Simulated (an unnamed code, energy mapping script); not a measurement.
**CrTe in the NiAs structure: exchange couplings from total energies**

How strongly do the moments of CrTe in the NiAs structure couple under HSE06? The plan is to run several orders and fit a Heisenberg model.

Main program and level: unnamed code; HSE06; plane waves, collinear spin, no spin–orbit coupling.

## (1) The starting structure

The structure is hexagonal, space group P6_3/mmc (No. 194). The conventional cell has a = 4.211 Å, b = 4.211 Å, c = 6.458 Å, α = 90.00°, β = 90.00°, γ = 120.00°. Nearest to Cr lie 6 Te at 2.92 Å and 2 Cr at 3.23 Å. Te has 6 Cr at 2.92 Å nearest. NiAs prototype, lattice guessed from radii. Farther neighbours and most contacts between anions are not listed.

This cell was built for the study (NiAs prototype, lattice guessed from radii), not taken from an experiment; the compound need not form in this structure.

The cell was relaxed beforehand in the unnamed code under PBE with U = 2.8 eV on Cr d, ortho-atomic projectors, from parallel moments.

A hybrid functional removes part of the self-interaction of all shells with no element-specific parameter, at many times the cost.

## (2) Run 1 (parallel; cell A, 4 atoms)

Each cell gets its own parallel run on the same mesh, so that most of the mesh error cancels in the differences.

Contents of input.yaml:

```yaml
crystal:
  lattice:
    - [4.210589766, 2.9552e-05, 0.0]
    - [-2.105320476, 3.646462927, 0.0]
    - [0.0, 0.0, 6.457606841]
  atoms:
    - { symbol: Cr, position: [0.0, 0.0, 0.0], spin: 3.0 }
    - { symbol: Cr, position: [0.0, 0.0, 0.5], spin: 3.0 }
    - { symbol: Te, position: [0.333333333, 0.666666667, 0.25] }
    - { symbol: Te, position: [0.666666667, 0.333333333, 0.75] }
magnetization:
  spin_polarized: true
kpoints:
  mp_grid: { grid: [5, 5, 3] }
hamiltonian:
  xc: hse06
scf:
  occupations: { method: fermi_dirac, width: 0.05 }
output:
  eigenvalues: true
```

Command:

```
dft run input.yaml --threads 4 --pin off --max-ram 8192MiB --backend cpu --events-out ev --progress --plain --runs-dir out
```

Numbers of over 12 decimals in the logs are rounded to 6 here.

Log:

```text
Engine: dft, aarch64-unknown-linux-gnu
Pseudopotentials: kind: paw
Pseudopotential: Cr, paw, valence charge 14, recommended cutoff 420 eV (normal), Cr.paw
Pseudopotential: Te, paw, valence charge 16, recommended cutoff 420 eV (normal), Te.paw
Functional definition: HSE06
  parameter a = 0.25
  parameter omega = 0.11/bohr
  exchange = pbe_x - a*pbe_x_sr(omega) + a*exact_x_sr(omega)
  correlation = pbe_c
Crystal: 4 atoms, lattice volume = 99.149 Å³
Basis set: ecut = 420 eV, 1923 PW (Γ)
Bands: 40, of which v1, the nominal top of the filled ones, is band 30 counted from 1 (29 counted from 0)
Symmetry: 24 space group operations
Space group: P63/mmc (ITA 194), of the structure as read, at distance tolerance 4.6e-5 Å
Magnetic group: BNS 194.263 (UNI 1493), of the structure as read, at distance tolerance 4.6e-5 Å
k-points: 10 of 75
Non-local potential: Cr, projectors of the file, l = 0: 3, l = 1: 2, l = 2: 3, l = 3: 1
Non-local potential: Te, projectors of the file, l = 0: 2, l = 1: 2, l = 2: 2, l = 3: 2
PAW form: soft (Blöchl's): semilocal exchange-correlation on the pseudo side does not see the compensation charge
PAW frozen core: Cr, regenerated for the run's functional, and the local potential with it (the file was generated under x = pbe(κ = 0.804, μ = 0.219515), c = pbe(β = 0.066725))
PAW frozen core: Te, regenerated for the run's functional, and the local potential with it (the file was generated under x = pbe(κ = 0.804, μ = 0.219515), c = pbe(β = 0.066725))
PAW one-centre angular grid: Cr, 590 points (default); XC on 64 Gauss nodes
PAW one-centre angular grid: Te, 590 points (default); XC on 64 Gauss nodes
Initial density: superposition of atomic densities (chi_scale 0.1, normalization cell)
Starting moments: Σ|m| = 6 μB on 2 of 4 sites
Initial wavefunctions: pseudopotential atomic-orbital guess
Functional: x = pbe(κ = 0.804, μ = 0.219515), c = pbe(β = 0.066725), warm-up for x = pbe(κ = 0.804, μ = 0.219515) + 0.25 (exact − pbe) at short range (hse, ω = 0.207870 Å⁻¹), c = pbe(β = 0.066725); HSE06 as pw.x's `hse` composes it (authors' and Libxc's form: `xc: wpbeh`)
iter 1 solved again at ethr=1.28e-2 eV; its pass at ethr=1.00e-1 eV (dr2=7.71e0 eV) is discarded
SCF iter   1: F=—  HF=-20715.777336 eV  |F-HF|=—  |Δ(HF+E_count)|=         —  Δρ=5.15e-2 (↑5.15e-2 ↓3.50e-2)  dr2=7.86e0  dr2_m=3.57e-1  M=6.866 μB ∫|m|=6.956 μB  β_m=1.00  ethr=1.28e-2  ⟨swp⟩=3.2  Hψ=3817  notcnv=0
preconditioner: auto → Kerker (q_TF=auto, 2.509 Å⁻¹)  [metal: Δε(μ)=0.039 eV  Ē_g=7.023 eV  σ=0.050 eV  W_gap=0.19  n_scr=22 (ndim 8)  ℏωp=18.3 eV  f_vac=0.000  D(μ)=4.70/eV (n_scr^D=36)]
spin=Collinear: Kerker preconditioning applied to the charge; magnetization (m = ρ↑ − ρ↓) channel mixes plain (no charge-response kernel on spin).
SCF iter   2: F=—  HF=-20715.372143 eV  |F-HF|=—  |Δ(HF+E_count)|=   4.05e-1  Δρ=3.06e-2 (↑1.72e-2 ↓3.06e-2)  dr2=7.88e-1  dr2_m=4.33e-1  M=7.554 μB ∫|m|=7.898 μB  β_m=1.00  ethr=1.28e-2  ⟨swp⟩=3.2  Hψ=1761  notcnv=0
SCF iter   3: F=—  HF=-20715.181417 eV  |F-HF|=—  |Δ(HF+E_count)|=   1.91e-1  Δρ=1.24e-2 (↑1.24e-2 ↓9.60e-3)  dr2=1.22e-1  dr2_m=6.68e-2  M=7.756 μB ∫|m|=8.271 μB  β_m=1.00  ethr=1.31e-3  ⟨swp⟩=4.4  Hψ=1971  notcnv=0  defer=3
SCF iter   4: F=—  HF=-20715.220039 eV  |F-HF|=—  |Δ(HF+E_count)|=   3.86e-2  Δρ=3.57e-3 (↑3.57e-3 ↓3.17e-3)  dr2=3.69e-2  dr2_m=8.24e-4  M=7.807 μB ∫|m|=8.363 μB  β_m=1.00  ethr=2.04e-4  ⟨swp⟩=4.0  Hψ=2163  notcnv=0  defer=2
SCF iter   5: F=—  HF=-20715.314085 eV  |F-HF|=—  |Δ(HF+E_count)|=   9.40e-2  Δρ=4.05e-3 (↑4.05e-3 ↓1.71e-3)  dr2=1.23e-2  dr2_m=6.46e-3  M=7.833 μB ∫|m|=8.455 μB  β_m=1.00  ethr=6.16e-5  ⟨swp⟩=4.1  Hψ=2131  notcnv=0  defer=2
SCF iter   6: F=—  HF=-20715.350407 eV  |F-HF|=—  |Δ(HF+E_count)|=   3.63e-2  Δρ=1.44e-3 (↑1.44e-3 ↓2.70e-4)  dr2=3.13e-3  dr2_m=4.72e-4  M=7.844 μB ∫|m|=8.477 μB  β_m=1.00  ethr=2.05e-5  ⟨swp⟩=3.2  Hψ=1692  notcnv=0  defer=2
SCF iter   7: F=—  HF=-20715.379851 eV  |F-HF|=—  |Δ(HF+E_count)|=   2.94e-2  Δρ=3.78e-4 (↑3.78e-4 ↓3.47e-4)  dr2=4.09e-4  dr2_m=1.96e-5  M=7.848 μB ∫|m|=8.482 μB  β_m=0.30  ethr=5.22e-6  ⟨swp⟩=3.0  Hψ=1651  notcnv=0  defer=1
Mixer restart at iter 7: flushing history
spin-set hold released at iteration 7 (site moments contracting): the magnetisation degrees of freedom join the quasi-Newton model from the next iteration; the mixer history was flushed
SCF iter   8: F=—  HF=-20715.397302 eV  |F-HF|=—  |Δ(HF+E_count)|=   1.75e-2  Δρ=4.23e-4 (↑3.14e-4 ↓4.23e-4)  dr2=4.24e-4  dr2_m=3.04e-5  M=7.851 μB ∫|m|=8.487 μB  β_m=0.65  ethr=6.82e-7  ⟨swp⟩=3.2  Hψ=1577  notcnv=0  defer=1
[...]
SCF 1 converged in 16 iterations: F = -20715.414642 eV  dr2 = 3.11e-10
  greatest PAW one-centre occupation: 1.000 electrons in one spin orbital (limit 2), on the Cr atom at site 1 (counted from 0), in its partial waves of l = 0
Initial density: handed on by an earlier stage of this run
Starting moments: Σ|m| = 6 μB on 2 of 4 sites; this step starts from the density that it was given
Initial wavefunctions: those handed on with the density
Functional: x = pbe(κ = 0.804, μ = 0.219515) + 0.25 (exact − pbe) at short range (hse, ω = 0.207870 Å⁻¹), c = pbe(β = 0.066725); HSE06 as pw.x's `hse` composes it (authors' and Libxc's form: `xc: wpbeh`)
Exchange kernel: α = 0.2500, screened, ω = 0.2079 Å⁻¹, Wigner–Seitz truncation, v(0) = 1045.3314 eV·Å³, q-mesh 5×5×3, nearest image of the exchange supercell L = 19.37 Å, pair-density grid 20×20×30, without the augmentation charges, whose exchange is taken in its separable form by FFT convolution over the k-point mesh (sized by the pseudopotential files, 25×25×45 at the most), smooth part of the exact exchange by density-matrix convolution
Frozen-core exchange: fock
[...]
preconditioner: auto → Kerker (q_TF=auto, 2.509 Å⁻¹)  [metal: Δε(μ)=0.068 eV  Ē_g=9.010 eV  σ=0.050 eV  W_gap=0.32  n_scr=22 (ndim 8)  ℏωp=18.3 eV  f_vac=0.012  D(μ)=1.83/eV (n_scr^D=8)]
spin=Collinear: Kerker preconditioning applied to the charge; magnetization (m = ρ↑ − ρ↓) channel mixes plain (no charge-response kernel on spin).
SCF iter   2: F=—  HF=-20723.949449 eV  |F-HF|=—  |Δ(HF+E_count)|=   6.11e-2  Δρ=9.14e-3 (↑9.14e-3 ↓5.66e-3)  dr2=2.45e-2  dr2_m=4.80e-2  M=8.000 μB ∫|m|=9.078 μB  β_m=0.65  ethr=3.04e-5  ⟨swp⟩=3.1  Hψ=1753  notcnv=0
SCF iter   3: F=—  HF=-20723.968524 eV  |F-HF|=—  |Δ(HF+E_count)|=   1.91e-2  Δρ=6.69e-4 (↑4.48e-4 ↓6.69e-4)  dr2=8.70e-4  dr2_m=1.15e-4  M=8.000 μB ∫|m|=9.202 μB  β_m=0.77  ethr=3.03e-5  ⟨swp⟩=4.0  Hψ=2284  notcnv=0
SCF iter   4: F=—  HF=-20723.969100 eV  |F-HF|=—  |Δ(HF+E_count)|=   5.75e-4  Δρ=4.53e-4 (↑4.53e-4 ↓3.24e-4)  dr2=4.58e-4  dr2_m=3.80e-5  M=8.000 μB ∫|m|=9.206 μB  β_m=0.89  ethr=1.36e-6  ⟨swp⟩=4.1  Hψ=1985  notcnv=0
SCF iter   5: F=—  HF=-20723.969146 eV  |F-HF|=—  |Δ(HF+E_count)|=   4.64e-5  Δρ=4.23e-4 (↑4.23e-4 ↓1.35e-4)  dr2=1.39e-4  dr2_m=5.34e-5  M=8.000 μB ∫|m|=9.216 μB  β_m=0.80  ethr=7.32e-7  ⟨swp⟩=3.3  Hψ=1810  notcnv=0  defer=1
SCF iter   6: F=-20723.969107 eV  HF=-20723.969116 eV  |F-HF|=9.23e-6  |Δ(HF+E_count)|=   2.97e-5  Δρ=1.45e-4 (↑1.45e-4 ↓4.99e-5)  dr2=2.05e-5  dr2_m=6.22e-6  M=8.000 μB ∫|m|=9.219 μB  ethr=2.09e-7  ⟨swp⟩=3.1  Hψ=1702  notcnv=0
SCF 2 stopped early in 6 iterations: F = -20723.969107 eV  dr2 = 2.05e-5
  greatest PAW one-centre occupation: 1.001 electrons in one spin orbital (limit 2), on the Cr atom at site 1 (counted from 0), in its partial waves of l = 1
hybrid outer 1: dexx = +8.344e-2 eV, tail = 3.29e-4 eV
Exchange kernel: α = 0.2500, screened, ω = 0.2079 Å⁻¹, Wigner–Seitz truncation, v(0) = 1045.3314 eV·Å³, q-mesh 5×5×3, nearest image of the exchange supercell L = 19.37 Å, pair-density grid 20×20×30, without the augmentation charges, whose exchange is taken in its separable form by FFT convolution over the k-point mesh (sized by the pseudopotential files, 25×25×45 at the most), smooth part of the exact exchange by density-matrix convolution
Frozen-core exchange: fock
SCF iter   1: F=—  HF=-20723.968516 eV  |F-HF|=—  |Δ(HF+E_count)|=         —  Δρ=7.45e-5 (↑7.45e-5 ↓3.15e-5)  dr2=1.04e-5  dr2_m=1.51e-6  M=8.000 μB ∫|m|=9.219 μB  β_m=0.30  ethr=2.74e-6  ⟨swp⟩=4.8  Hψ=1937  notcnv=0
preconditioner: auto → Kerker (q_TF=auto, 2.509 Å⁻¹)  [metal: Δε(μ)=0.098 eV  Ē_g=9.181 eV  σ=0.050 eV  W_gap=0.44  n_scr=22 (ndim 8)  ℏωp=18.3 eV  f_vac=0.013  D(μ)=1.58/eV (n_scr^D=2)]
spin=Collinear: Kerker preconditioning applied to the charge; magnetization (m = ρ↑ − ρ↓) channel mixes plain (no charge-response kernel on spin).
SCF iter   2: F=—  HF=-20723.968514 eV  |F-HF|=—  |Δ(HF+E_count)|=   1.84e-6  Δρ=4.00e-5 (↑4.00e-5 ↓3.06e-5)  dr2=4.69e-6  dr2_m=5.46e-7  M=8.000 μB ∫|m|=9.219 μB  β_m=0.46  ethr=1.69e-8  ⟨swp⟩=3.9  Hψ=1873  notcnv=0  defer=1
SCF iter   3: F=—  HF=-20723.968514 eV  |F-HF|=—  |Δ(HF+E_count)|=   3.14e-7  Δρ=2.24e-5 (↑2.24e-5 ↓1.41e-5)  dr2=6.55e-7  dr2_m=1.45e-7  M=8.000 μB ∫|m|=9.218 μB  β_m=0.67  ethr=7.78e-9  ⟨swp⟩=3.4  Hψ=1584  notcnv=0  defer=7
SCF iter   4: F=—  HF=-20723.968514 eV  |F-HF|=—  |Δ(HF+E_count)|=   2.62e-8  Δρ=6.80e-6 (↑5.91e-6 ↓6.80e-6)  dr2=2.14e-7  dr2_m=1.49e-8  M=8.000 μB ∫|m|=9.218 μB  β_m=0.67  ethr=1.03e-9  ⟨swp⟩=4.2  Hψ=2017  notcnv=0  defer=4
SCF iter   5: F=-20723.968514 eV  HF=-20723.968514 eV  |F-HF|=7.73e-9  |Δ(HF+E_count)|=   2.19e-8  Δρ=3.11e-6 (↑3.11e-6 ↓2.87e-6)  dr2=5.04e-8  dr2_m=2.43e-9  M=8.000 μB ∫|m|=9.218 μB  ethr=3.53e-10  ⟨swp⟩=3.2  Hψ=1595  notcnv=0  defer=10
SCF 3 converged in 5 iterations: F = -20723.968514 eV  dr2 = 5.04e-8
hybrid outer 2: dexx = +3.570e-6 eV, tail = 2.33e-7 eV, Δε = 1.08e-2 eV (about 4.20e-4 eV left of the loop's levels)
this state was not tested for a lower state beside it, because the functional holds exact exchange (a hybrid, or Hartree-Fock), whose exchange loop this test does not read (fock_operator); the stability check (scf.self_checks: high) cannot read this state: a pseudopotential is PAW: the check reads norm-conserving sets alone
hybrid SCF converged: 2 outer / 11 inner (+16 warm-up), last move |dexx| = 3.57e-6 eV, tail = 2.33e-7 eV
Magnetization: 8.0000 μB (34.0000 up, 26.0000 down)
Absolute magnetization: 9.2255 μB (∫|ρ↑−ρ↓|, with the PAW one-centre terms)
Spin contamination: 0.4336 ħ² per cell (⟨S²⟩ above its minimum at these occupations)
Per-site moments (μB) at R_I (Å): [(3.982240, 1.203764), (3.982240, 1.203764), (-0.240153, 1.203764), (-0.240153, 1.203764)]
Free energy (F): -20723.968519 eV
Frozen-core exchange: fock
Harris-Foulkes:  -20723.968519 eV  (|F-HF|=7.73e-9)
Internal energy: -20723.955979 eV  (E = F + TS)
E sigma→0 (E₀):  -20723.962249 eV
Entropy (-TS):   -0.012540 eV (-3.135 meV/atom)
Fermi energy:    10.614320 eV
--- Per-component energies (eV) ---
  E_band       = -1119.935399
  E_kinetic    = 1046.532436
  E_local      = -5794.706370  (includes V_loc(G=0)·N_el)
  E_nonlocal   = -447.912909
  E_hartree    = 3020.808570
  E_xc         = -419.502738
  E_vxc        = -444.618824  (∫ρ·V_xc dr)
  E_exx        = -204.634178  (= α·E_x^exact, valence–valence)
  E_paw        = -11639.273574  (= ΣΔE_a)
  E_vpaw       = -1111.572659  (= ΣTr[D̂ρ^β])
  E_aug_tail   = 0.000366  (compensation charges beyond the density's cutoff)
  E_ewald      = -6284.523709
  E_core_change = -0.743874  (= ΣΔE_core)
  E_smearing   = -0.012540  (= −TS)
  E_closure    = -0.000000  (closes the sum)
  Σ components = -20723.968519   (vs F -20723.968519, Δ=0.00e0)
--- Band table (eV; the first three rows and the last of 20) ---
  k-point 0 ↑: bands = [... 26 lower, 7.7105, 7.7105, 8.7115, 8.7115, 9.1250, 9.4742, 9.4742, 10.3390, ... 6 higher]
  k-point 1 ↑: bands = [... 26 lower, 7.5603, 7.5603, 7.9599, 7.9599, 8.6374, 8.7172, 10.6848, 10.6848, ... 6 higher]
  k-point 2 ↑: bands = [... 26 lower, 7.3449, 7.8222, 8.2810, 8.2833, 8.7160, 9.0337, 9.0710, 10.8083, ... 6 higher]
  k-point 9 ↓: bands = [... 26 lower, 13.1235, 13.5284, 14.1895, 14.2648, 14.6351, 14.7988, 15.1278, 15.1905, ... 6 higher]
```

Run time: 32 s. Hardware: 4 threads of Arm Neoverse V1, shared host; peak memory 1.6 GiB.

Reading the cycles: dr2 is the Hartree energy of the density residual (eV), the measure of convergence; HF is the Harris–Foulkes estimate of the energy, which meets the free energy F at convergence.

Spin moment in the sphere by atom:

```csv
atom,spin moment in the sphere (μB)
Cr1,3.98
Cr2,3.98
Te3,-0.24
Te4,-0.24
```

The run ends ferromagnetic.

## (3) Compensated +− start in cell A (4 atoms)

This order reverses 2 of the 2 neighbours at 3.23 Å and 0 of the 6 neighbours at 4.21 Å, counted for an average magnetic atom.

Changes to input.yaml since step 2:

```diff
@@ -7,3 +7,3 @@
     - { symbol: Cr, position: [0.0, 0.0, 0.0], spin: 3.0 }
-    - { symbol: Cr, position: [0.0, 0.0, 0.5], spin: 3.0 }
+    - { symbol: Cr, position: [0.0, 0.0, 0.5], spin: -3.0 }
     - { symbol: Te, position: [0.333333333, 0.666666667, 0.25] }
```

Log:

```text
[...]
Crystal: 4 atoms, lattice volume = 99.149 Å³
Basis set: ecut = 420 eV, 1923 PW (Γ)
Bands: 40, of which v1, the nominal top of the filled ones, is band 30 counted from 1 (29 counted from 0)
Symmetry: 12 space group operations
[...]
k-points: 12 of 75
[...]
Starting moments: Σ|m| = 6 μB on 2 of 4 sites
Starting magnetic order: altermagnet, g-wave, bulk spin-momentum locking; spin-degenerate planes through Γ normal to [0 0 1], [1 -1 0], [1 2 0], [2 1 0] of the run's lattice
[...]
SCF iter  11: F=—  HF=-20715.146172 eV  |F-HF|=—  |Δ(HF+E_count)|=   1.62e-5  Δρ=1.11e-4 (↑6.44e-5 ↓1.11e-4)  dr2=1.85e-5  dr2_m=4.99e-6  M=-0.001 μB ∫|m|=7.865 μB  β_m=0.81  ethr=3.43e-8  ⟨swp⟩=3.0  Hψ=3467  notcnv=0
eigensolver tolerance schedule: the retry pair's looser diagonalisation over-reported the residual by 0.11 of it (diagonalisation noise at 0.12 of the residual, at the tolerance the schedule requests for it); recorded, not acted on — ethr = c·dr2/N_el stays at c = 1.0e-1
SCF iter  12: F=—  HF=-20715.146177 eV  |F-HF|=—  |Δ(HF+E_count)|=   5.36e-6  Δρ=6.75e-5 (↑3.06e-5 ↓6.75e-5)  dr2=7.81e-6  dr2_m=1.23e-6  M=-0.000 μB ∫|m|=7.866 μB  β_m=0.75  ethr=3.09e-8  ⟨swp⟩=3.0  Hψ=1886  notcnv=0
[...]
SCF iter  17: F=-20715.146178 eV  HF=-20715.146178 eV  |F-HF|=9.46e-11  |Δ(HF+E_count)|=  3.97e-10  Δρ=2.30e-7 (↑2.30e-7 ↓1.54e-7)  dr2=1.30e-10  dr2_m=5.15e-12  M=-0.000 μB ∫|m|=7.866 μB  ethr=3.89e-12  ⟨swp⟩=3.8  Hψ=2254  notcnv=0
SCF 1 converged in 17 iterations: F = -20715.146178 eV  dr2 = 1.30e-10
[...]
Frozen-core exchange: fock
[...]
SCF 2 stopped early in 7 iterations: F = -20723.381403 eV  dr2 = 8.13e-6
[...]
hybrid outer 1: dexx = +1.255e-1 eV, tail = 3.54e-4 eV
[...]
Frozen-core exchange: fock
[...]
SCF 3 converged in 6 iterations: F = -20723.380344 eV  dr2 = 6.06e-8
[...]
Magnetization: -0.0001 μB (30.0000 up, 30.0000 down)
Absolute magnetization: 8.6676 μB (∫|ρ↑−ρ↓|, with the PAW one-centre terms)
[...]
Per-site moments (μB) at R_I (Å): [(3.922867, 1.203764), (-3.922921, 1.203764), (-3.3401291211830863e-6, 1.203764), (-3.340129121363218e-6, 1.203764)]
Free energy (F): -20723.380344 eV
Frozen-core exchange: fock
[...]
Internal energy: -20723.359864 eV  (E = F + TS)
E sigma→0 (E₀):  -20723.370104 eV
Entropy (-TS):   -0.020480 eV (-5.120 meV/atom)
Fermi energy:    10.431009 eV
[...]
--- Band table (eV; the first three rows and the last of 24) ---
  k-point 0 ↑: bands = [... 26 lower, 9.3398, 9.3398, 10.0736, 10.2572, 10.2572, 13.5414, 13.5429, 14.0544, ... 6 higher]
  k-point 1 ↑: bands = [... 26 lower, 8.5680, 8.6026, 8.6026, 11.0763, 11.0763, 12.9751, 13.7177, 13.7177, ... 6 higher]
  k-point 2 ↑: bands = [... 26 lower, 8.1118, 8.7197, 8.7416, 10.5450, 10.9563, 13.3325, 14.2967, 14.3771, ... 6 higher]
  k-point 11 ↓: bands = [... 26 lower, 7.8203, 7.9371, 8.0910, 10.1973, 10.7382, 13.1334, 14.2754, 14.4265, ... 6 higher]
```

It took 43 s on 4 threads; peak memory 1.7 GiB; 2.6 min of CPU time.

Spin moment in the sphere by atom:

```csv
atom,spin moment in the sphere (μB)
Cr1,3.92
Cr2,-3.92
Te3,0.00
Te4,0.00
```

The run ends antiferromagnetic, 296.07 meV a magnetic atom above the parallel order of its cell (energies taken at zero occupation width, not the printed F).

(Continued in part 2 of 2.)

[Logs and program files are shortened in this print: banners, set-up blocks, solver, clock and traceback lines can be left out without a mark of their own.]

[Logs are printed without paths, hosts, clocks, repeated set-up lines and the standing remarks that a program may print on its own settings, such as how far it seeks lower states.]

[Hosts, paths, dates, database ids (printed as entryN), source tags and the programs' standing remarks are cut or masked in the printed files.]

[Where a cell is said to come from a database of computed structures, the database is the Materials Project.]
